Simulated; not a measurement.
# Li2O (111) on Ti(0001): work function and capacitance, part 4 of 5

Aim: how a film of Li2O (111) changes the work function of Ti(0001), and how thick it looks to a field.

Plane-wave DFT, PBEsol, built-in PAW.

So far, work function, upper face (eV): step 2 (the bare metal) 4.63; step 3 (25 atoms, units 1) 2.66.

### 6. Film on the metal, relaxed, 34 atoms, units 2 (continued)

The density of states has structure finer than the step of the table below, so its rows give means over 0.5 eV, whole bins alone (the curve runs from -8 to 1.89 eV). Peaks (eV: height): -3.12: 71.5, -2.07: 53.3, -1.96: 62.3, -1.86: 61.4, -0.74: 54.2, 0.28: 54.2, 1.37: 53.2.

Table of density of states by energy, zero at the Fermi level; means over each step:

```
energy (eV)  density of states (states/eV a cell)
       -6.5                                     0
       -6.0                                 0.108
       -5.5                                  1.02
       -5.0                                  1.48
       -4.5                                  2.58
       -4.0                                  5.37
       -3.5                                  12.2
       -3.0                                  22.6
       -2.5                                  28.1
       -2.0                                  43.0
       -1.5                                  19.9
       -1.0                                  23.5
       -0.5                                  22.5
        0.0                                  31.2
        0.5                                  32.8
        1.0                                  26.7
        1.5                                  28.7
```

Projected DOS per atom over height of the atomic layer and energy from the Fermi level. Layers: Ti4 Ti4 Ti4 Ti4 Li3 O3 Li3 Li3 O3 Li3 from below.

Ten even steps from '0' (0.00 states/eV) to '9' (3.97 states/eV), each cell a mean:
```
4323000000
3344000000
4444000000
6335000000
5324000000
3433000000
3233000000
2222010010
2332070090
1222080070
0111040040
0000040040
0000030020
0000000000
0000000000
0000000000
0000000000
0000000000
0000000000
0000000000
0000000000
0000000000
```
Columns: height of the atomic layer (Å) from 9 to 22.7 (not evenly spaced); rows upwards: energy from the Fermi level (eV) from -7.95 to 1.84.

Electrostatic potential energy in the ca plane at fractional y = 0.000, with atoms of Ti and Li and O within 0.2 Å of it. With pseudopotentials it is smooth inside the atoms' cores, unlike the true potential.

Values in eV, 8 rows by 16 columns, each cell a mean:
```
-30  -8   2   3 -15 -29  -1   5 -18   1 -11   5   7   6   6   6
 -3   2  -6  -3   0  -4   5   3 -29  -2 -21   3   6   6   6   6
 -9   0  -4  -2  -6  -4   5   4   3   6   2   2   5   6   6   6
-33 -10   4   1 -27 -23   2 -18  -4   6   4 -19  -3   6   6   6
-30  -8   2   1 -24 -19   3 -11  -2   6   5 -12  -1   6   6   6
 -3   2  -7  -4  -1   0   6   5   1  -1   2  -2   6   6   6   6
 -9   0  -6  -3   0  -5   4   6  -9 -16 -14 -21   7   7   6   6
-33 -10   3   3 -16 -30  -1   6   2  -1   0  -2   7   6   6   6
```
Columns run along c (16.0 Å, from fractional 0.35 to 0.86 of the cell; values clipped at the 3rd and 97th percentile), rows up along a (5.7 Å). Atoms in or near the plane, at fractional coordinates: Ti at (0.36, 0.00), Ti at (0.36, 0.50), Ti at (0.51, 0.99), Ti at (0.50, 0.50), Li at (0.59, 0.50), O at (0.61, 0.84), Li at (0.63, 0.17), Li at (0.68, 0.84), O at (0.70, 0.17), Li at (0.72, 0.50).

Valence density in the ca plane at fractional y = 0.000, with atoms of Ti and Li and O within 0.2 Å of it. It is the smooth field of the valence electrons, not physical close to the nuclei.

Ten steps, logarithmic in the rise over the least value, from '0' (0.00 × 1e0 e/Å³) to '9' (9.72 × 1e0 e/Å³), each cell a mean:
```
22223699852112456531132211000000000000000000
22222477631112588742587210000000000000000000
33222234321113689742697200000000000000000000
44322222211112467632354110000000000000000000
33322333211011244321111110000000000000000000
22224676311012322110001123100000000000000000
22236898521027851000001378400000000000000000
22236999621028961000001489500000000000000000
22235787421015631000011256200000000000000000
33223454211001111100122332100000000000000000
44322222211000011331235653100000000000000000
44322222211000014783257874200000000000000000
33222244321000015884358985200000000000000000
22222478741000112552246764200000000000000000
22223699952001233221124432100000000000000000
```
Columns run along c (16.0 Å, from fractional 0.43 to 0.94 of the cell), rows up along a (5.7 Å). Atoms in or near the plane, at fractional coordinates: Ti at (0.51, 0.99), Ti at (0.50, 0.50), Li at (0.59, 0.50), O at (0.61, 0.84), Li at (0.63, 0.17), Li at (0.68, 0.84), O at (0.70, 0.17), Li at (0.72, 0.50).

ELF in the ca plane at fractional y = 0.000, with atoms of Ti and Li and O within 0.2 Å of it. It is the smooth field of the valence electrons, not physical close to the nuclei.

Values in units of 1e-1, 8 rows by 16 columns, each cell a mean:
```
4.1 3.5 4.5 3.0 2.3 7.3 6.8 2.6 2.3 1.6 0.4 0.0 0.0 0.0 0.0 0.0
1.9 3.2 2.3 1.9 2.6 6.9 6.7 4.7 2.6 0.4 0.2 0.0 0.0 0.0 0.0 0.0
1.9 2.5 2.5 2.6 1.4 4.6 5.1 0.6 0.4 0.3 0.1 0.0 0.0 0.0 0.0 0.0
5.6 3.9 4.3 2.1 2.6 4.9 0.7 0.4 2.4 5.5 0.0 0.0 0.0 0.0 0.0 0.0
4.2 3.3 4.7 2.1 1.9 3.3 0.4 1.0 2.2 3.3 0.1 0.0 0.0 0.0 0.0 0.0
2.2 2.5 2.3 4.0 1.4 0.4 1.3 3.5 7.4 4.7 1.6 0.2 0.0 0.0 0.0 0.0
2.0 3.0 2.6 2.3 1.2 0.5 7.6 4.6 6.1 6.7 2.4 0.3 0.0 0.0 0.0 0.0
5.2 3.7 4.4 3.1 1.1 3.4 2.4 3.1 7.5 5.7 1.7 0.2 0.0 0.0 0.0 0.0
```
Columns run along c (16.0 Å, from fractional 0.43 to 0.94 of the cell), rows up along a (5.7 Å). Atoms in or near the plane, at fractional coordinates: Ti at (0.51, 0.99), Ti at (0.50, 0.50), Li at (0.59, 0.50), O at (0.61, 0.84), Li at (0.63, 0.17), Li at (0.68, 0.84), O at (0.70, 0.17), Li at (0.72, 0.50).

The relaxation took 7 steps and lowered the energy by 0.61 eV; the largest force on the free atoms ends at 0.0067 eV/Å.

The work function is now 2.57 eV, -2.06 eV from the bare metal.

### 7. Single point, 34 atoms, units 2, field 0.1 V/Å

input.yaml reads:

```yaml
crystal:
  lattice:
    - [5.6583213037, 7.0e-10, 0.0]
    - [-2.8291606525, 4.9002499914, 0.0]
    - [0.0, 0.0, 31.6862357693]
  atoms:
    - { symbol: Ti, position: [0.1666666667, 0.3333333333, 0.2840350007] }
    - { symbol: Ti, position: [0.1666666667, 0.8333333333, 0.2840350007] }
    - { symbol: Ti, position: [0.6666666667, 0.3333333333, 0.2840350007] }
    - { symbol: Ti, position: [0.6666666667, 0.8333333333, 0.2840350007] }
    - { symbol: Ti, position: [0.0, 0.0, 0.3604719586] }
    - { symbol: Ti, position: [0.0, 0.5, 0.3604719586] }
    - { symbol: Ti, position: [0.5, 0.0, 0.3604719586] }
    - { symbol: Ti, position: [0.5, 0.5, 0.3604719586] }
    - { symbol: Ti, position: [0.1666666667, 0.3333333333, 0.4397441399] }
    - { symbol: Ti, position: [0.1585263631, 0.8334382518, 0.4350461739] }
    - { symbol: Ti, position: [0.6749118888, 0.3414736369, 0.4350461739] }
    - { symbol: Ti, position: [0.6665617482, 0.8250881112, 0.4350461739] }
    - { symbol: Ti, position: [-0.0147758165, -0.0049116581, 0.5101550781] }
    - { symbol: Ti, position: [0.0098641584, 0.5147758165, 0.5101550781] }
    - { symbol: Ti, position: [0.5, 0.0, 0.4996244027] }
    - { symbol: Ti, position: [0.5049116581, 0.4901358416, 0.5101550781] }
    - { symbol: Li, position: [0.1666666667, 0.3333333333, 0.5931862772] }
    - { symbol: Li, position: [0.5, 0.0, 0.59017202] }
    - { symbol: Li, position: [0.8333333333, 0.6666666667, 0.5930912271] }
    - { symbol: O, position: [0.1635187524, 0.6634692163, 0.6127730939] }
    - { symbol: O, position: [0.4999504639, 0.3364812476, 0.6127730939] }
    - { symbol: O, position: [0.8365307837, 4.95361e-05, 0.6127730939] }
    - { symbol: Li, position: [0.1695773498, -0.0001842577, 0.6328616722] }
    - { symbol: Li, position: [0.5001842577, 0.6697616075, 0.6328616722] }
    - { symbol: Li, position: [0.8302383925, 0.3304226502, 0.6328616722] }
    - { symbol: Li, position: [0.1648817897, 0.6648156283, 0.6751801406] }
    - { symbol: Li, position: [0.4999338386, 0.3351182103, 0.6751801406] }
    - { symbol: Li, position: [0.8351843717, 6.61614e-05, 0.6751801406] }
    - { symbol: O, position: [0.1670467385, -1.29841e-05, 0.6960482228] }
    - { symbol: O, position: [0.5000129841, 0.6670597226, 0.6960482228] }
    - { symbol: O, position: [0.8329402774, 0.3329532615, 0.6960482228] }
    - { symbol: Li, position: [0.1666666667, 0.3333333333, 0.7154335514] }
    - { symbol: Li, position: [0.5, 0.0, 0.7151330114] }
    - { symbol: Li, position: [0.8333333333, 0.6666666667, 0.7154221152] }
kpoints:
  mp_grid: { grid: [6, 6, 1] }
hamiltonian:
  xc: pbesol
scf:
  occupations: { method: fermi_dirac, width: 0.1 }
  convergence: { dr2_threshold: 1.0e-10 }
efield:
  axis: 3
  dipole_correction: true
  ramp_position: 0.97
  ramp_width: 0.06
  amplitude: 0.1
output:
  write_potential: true
  write_density: true
  volumetric_format: npy
```

Started as:

```
> dft run input.yaml --threads 4 --pin off --max-ram 12288MiB --backend cpu --events-out ev --progress --plain --runs-dir out
```

Numbers of over 12 decimals in the logs are rounded to 6 here.

What it wrote:

```text
[...]
Crystal: 34 atoms, lattice volume = 878.570 Å³
Basis set: ecut = 420 eV, 17217 PW (Γ)
Bands: 166, of which v1, the nominal top of the filled ones, is band 132 counted from 1 (131 counted from 0)
Symmetry: 3 space group operations
[...]
k-points: 8 of 36 (time reversal used)
[...]
k-point 0: bands = [... 128 lower, 3.0794, 3.1042, 3.1750, 3.4401, 3.5585, 3.6897, 3.6897, 3.8088, ... 30 higher]
  k-point 1: bands = [... 128 lower, 3.0744, 3.0847, 3.1941, 3.2680, 3.4420, 3.5215, 3.5313, 3.6300, ... 30 higher]
  k-point 2: bands = [... 128 lower, 2.9382, 2.9838, 3.0711, 3.0884, 3.1163, 3.1794, 3.2072, 3.3161, ... 30 higher]
  k-point 7: bands = [... 128 lower, 2.6270, 2.6411, 2.6516, 2.6978, 2.7344, 2.8003, 3.0042, 3.0259, ... 30 higher]
[key lines of the parts left out:]
SCF converged after 24 iterations
Free energy (F): -45392.275938 eV
Fermi energy:    3.043113 eV
Dipole field:    D = 0.114503 V/Å  (p = 0.555945 e·Å, saw-weighted, corrected)
```

Wall time 3.4 min (4 threads of Arm Neoverse V1, shared host); peak memory 3.3 GiB.

The dipole is 0.556 e·Å.

### 8. Atoms held, 34 atoms, units 2, field -0.1 V/Å

Edit input.yaml of step 7 so:

```diff
@@ -52,3 +52,3 @@
   ramp_width: 0.06
-  amplitude: 0.1
+  amplitude: -0.1
 output:
```

What it wrote:

```text
[...]
Crystal: 34 atoms, lattice volume = 878.570 Å³
Basis set: ecut = 420 eV, 17217 PW (Γ)
Bands: 166, of which v1, the nominal top of the filled ones, is band 132 counted from 1 (131 counted from 0)
Symmetry: 3 space group operations
[...]
k-points: 8 of 36 (time reversal used)
[...]
k-point 0: bands = [... 128 lower, 3.2241, 3.2638, 3.3168, 3.5822, 3.6957, 3.8352, 3.8352, 3.9553, ... 30 higher]
  k-point 1: bands = [... 128 lower, 3.2187, 3.2294, 3.3435, 3.4080, 3.5839, 3.6667, 3.6753, 3.7763, ... 30 higher]
  k-point 2: bands = [... 128 lower, 3.0832, 3.1284, 3.2156, 3.2336, 3.2623, 3.3244, 3.3528, 3.4642, ... 30 higher]
  k-point 7: bands = [... 128 lower, 2.7728, 2.7864, 2.7958, 2.8433, 2.8799, 2.9453, 3.1494, 3.1723, ... 30 higher]
[key lines of the parts left out:]
SCF converged after 42 iterations
Free energy (F): -45392.213173 eV
Fermi energy:    3.189196 eV
Dipole field:    D = 0.014746 V/Å  (p = 0.071597 e·Å, saw-weighted, corrected)
```

It took 5 min on 4 threads; peak memory 3.3 GiB.

The dipole is 0.0716 e·Å.

### 9. Film on the metal, relaxed, 43 atoms, units 3

System of this step: 3 units of Li2O (111) on Ti(0001). The cell holds 43 atoms: 16 Ti, 18 Li and 9 O. Its edges and angles: a = 5.658 Å, b = 5.658 Å, c = 34.354 Å, α = 90.0°, β = 90.0°, γ = 120.0°. Regions: metal, 16 atoms (16 Ti); film, 27 atoms (18 Li and 9 O). Vacuum lies along c.

The next thickness, treated alike, to see whether the work function has settled and what the added layers screen.

input.yaml reads:

```yaml
crystal:
  lattice:
    - [5.6583213099, 0.0, 0.0]
    - [-2.8291606562, 4.9002499864, 0.0]
    - [0.0, 0.0, 34.353594013]
  atoms:
    - { symbol: Ti, position: [0.16666667, 0.33333333, 0.2619813227] }
    - { symbol: Ti, position: [0.16666667, 0.83333333, 0.2619813227] }
    - { symbol: Ti, position: [0.66666667, 0.33333333, 0.2619813227] }
    - { symbol: Ti, position: [0.66666667, 0.83333333, 0.2619813227] }
    - { symbol: Ti, position: [0.0, 0.0, 0.3324833921] }
    - { symbol: Ti, position: [0.0, 0.5, 0.3324833921] }
    - { symbol: Ti, position: [0.5, 0.0, 0.3324833921] }
    - { symbol: Ti, position: [0.5, 0.5, 0.3324833921] }
    - { symbol: Ti, position: [0.16666667, 0.33333333, 0.4029854615] }
    - { symbol: Ti, position: [0.16666667, 0.83333333, 0.4029854615] }
    - { symbol: Ti, position: [0.66666667, 0.33333333, 0.4029854615] }
    - { symbol: Ti, position: [0.66666667, 0.83333333, 0.4029854615] }
    - { symbol: Ti, position: [0.0, 0.0, 0.4734875308] }
    - { symbol: Ti, position: [0.0, 0.5, 0.4734875308] }
    - { symbol: Ti, position: [0.5, 0.0, 0.4734875308] }
    - { symbol: Ti, position: [0.5, 0.5, 0.4734875308] }
    - { symbol: Li, position: [0.1666666667, 0.3333333333, 0.5439081104] }
    - { symbol: Li, position: [0.4999999967, 3.3e-09, 0.5439081104] }
    - { symbol: Li, position: [0.8333333367, 0.6666666633, 0.5439081104] }
    - { symbol: O, position: [0.1666666667, 0.6666666733, 0.5633191671] }
    - { symbol: O, position: [0.4999999967, 0.3333333433, 0.5633191671] }
    - { symbol: O, position: [0.8333333367, 3.3e-09, 0.5633191671] }
    - { symbol: Li, position: [0.1666666667, 3.3e-09, 0.5827302237] }
    - { symbol: Li, position: [0.4999999967, 0.6666666733, 0.5827302237] }
    - { symbol: Li, position: [0.8333333367, 0.3333333333, 0.5827302237] }
    - { symbol: Li, position: [0.1666666667, 0.6666666733, 0.6215523371] }
    - { symbol: Li, position: [0.4999999967, 0.3333333433, 0.6215523371] }
    - { symbol: Li, position: [0.8333333367, 3.3e-09, 0.6215523371] }
    - { symbol: O, position: [0.1666666667, 3.3e-09, 0.6409633938] }
    - { symbol: O, position: [0.4999999967, 0.6666666733, 0.6409633938] }
    - { symbol: O, position: [0.8333333367, 0.3333333333, 0.6409633938] }
    - { symbol: Li, position: [0.1666666667, 0.3333333333, 0.6603744505] }
    - { symbol: Li, position: [0.4999999967, 3.3e-09, 0.6603744505] }
    - { symbol: Li, position: [0.8333333367, 0.6666666633, 0.6603744505] }
    - { symbol: Li, position: [0.1666666667, 3.3e-09, 0.6991965639] }
    - { symbol: Li, position: [0.4999999967, 0.6666666733, 0.6991965639] }
    - { symbol: Li, position: [0.8333333367, 0.3333333333, 0.6991965639] }
    - { symbol: O, position: [0.1666666667, 0.3333333333, 0.7186076206] }
    - { symbol: O, position: [0.4999999967, 3.3e-09, 0.7186076206] }
    - { symbol: O, position: [0.8333333367, 0.6666666633, 0.7186076206] }
    - { symbol: Li, position: [0.1666666667, 0.6666666733, 0.7380186773] }
    - { symbol: Li, position: [0.4999999967, 0.3333333433, 0.7380186773] }
    - { symbol: Li, position: [0.8333333367, 3.3e-09, 0.7380186773] }
kpoints:
  mp_grid: { grid: [6, 6, 1] }
hamiltonian:
  xc: pbesol
scf:
  occupations: { method: fermi_dirac, width: 0.1 }
  convergence: { dr2_threshold: 1.0e-09 }
efield:
  axis: 3
  dipole_correction: true
  ramp_position: 0.97
  ramp_width: 0.06
relax:
  f_tol: 0.01
  max_steps: 90
  constraints: [{ sites: [0, 1, 2, 3, 4, 5, 6, 7] }]
output:
  write_potential: true
  write_density: true
  volumetric_format: npy
```

What it wrote:

```text
[...]
Crystal: 43 atoms, lattice volume = 952.529 Å³
Basis set: ecut = 420 eV, 18715 PW (Γ), exchange–correlation on 80×80×480 points (8 copies of the dense FFT grid, shifted against one another)
Bands: 193, of which v1, the nominal top of the filled ones, is band 150 counted from 1 (149 counted from 0)
Symmetry: 3 space group operations
[...]
- { symbol: Li, position: [0.832957, 0.332964, 0.699422] }
    - { symbol: O, position: [0.166667, 0.333333, 0.718830] }
    - { symbol: O, position: [0.5, 1.4186100149194356e-17, 0.718850] }
    - { symbol: O, position: [0.833333, 0.666667, 0.718830] }
    - { symbol: Li, position: [0.166577, 0.666577, 0.736645] }
    - { symbol: Li, position: [0.500000, 0.333423, 0.736645] }
    - { symbol: Li, position: [0.833423, -3.1785220136522197e-7, 0.736645] }
[key lines of the parts left out:]
SCF converged after 12 iterations
Free energy (F): -48301.867550 eV
Fermi energy:    3.201627 eV
Dipole field:    D = 0.059398 V/Å  (p = 0.312669 e·Å, saw-weighted, corrected)
Work function:   Φ+ = 2.5752 eV   Φ− = 4.6158 eV
```

Wall time 9.2 min (4 threads); peak memory 3.8 GiB.

Relaxation path:

```
step  energy less that of the first step (eV)  largest force component (eV/Å)
   1                                   0.0000                          2.0025
   2                                  -0.4286                          0.9389
   3                                  -0.5910                          0.1212
   4                                  -0.6063                          0.0697
   5                                  -0.6120                          0.0182
   6                                  -0.6125                          0.0092
```

The run keeps the 3 symmetry operations that it works with, so distortions that break them were not tested.

The atoms that moved most (Å):

```
atom      dx      dy      dz  length
Ti15   0.000   0.000  -0.432   0.432
Ti14   0.015   0.069  -0.104   0.126
Ti13  -0.068  -0.022  -0.104   0.126
Ti16   0.053  -0.048  -0.104   0.126
Li17   0.000   0.000   0.116   0.116
Li19   0.000   0.000   0.113   0.113
 Ti9   0.000   0.000   0.090   0.090
Ti10  -0.045   0.001  -0.059   0.075
```

Running mean over 2.422 and then 2.667 Å of the planar mean; the ramp of the sawtooth is left out. The electron's electrostatic potential energy less the Fermi level by z:

z (Å), electron's electrostatic potential energy less the Fermi level (eV) and a bar from the least value:
```
        4       4.61 ##############################
        5       4.55 ##############################
        6       4.02 #############################
        7       1.46 ######################
        8      -2.68 ############
        9      -6.03 ####
       10      -6.98 #
       11      -6.99 #
       12      -7.05 #
       13      -7.14 #
       14      -7.44 
       15      -7.55 
       16      -6.66 ##
       17      -4.14 ########
       18      -2.35 #############
       19      -2.15 #############
       20      -2.82 ############
       21      -2.99 ###########
       22      -3.00 ###########
       23      -3.03 ###########
       24      -2.95 ###########
       25      -2.13 #############
       26      -0.23 ##################
       27       1.65 #######################
       28       2.47 #########################
       29       2.57 #########################
       30       2.57 #########################
       31       2.58 #########################
```

The relaxation took 6 steps and lowered the energy by 0.61 eV; the largest force on the free atoms ends at 0.0092 eV/Å.

By hand: a sheet of dipoles makes a step −p/(ε₀A) in the electron's potential. With e/ε₀ = 180.95 V·Å, p = 0.3127 e·Å and A = 27.73 Å², that is −180.95 × (0.3127) / 27.73 = -2.041 eV, and the two vacuum levels of the run differ by -2.041 eV.

The work function is now 2.58 eV, -2.05 eV from the bare metal.

(Continued in part 5 of 5.)

[Logs are printed without paths, hosts, clocks, repeated set-up lines and the standing remarks that a program may print on its own settings, such as how far it seeks lower states.]

[Hosts, paths, dates, database ids (printed as entryN), source tags and the programs' standing remarks are cut or masked in the printed files.]

[Maps of the electrostatic potential energy from the program leave out the sawtooth potential of an applied field or a dipole correction, so their vacuum need not be flat; planar profiles and work functions include it.]
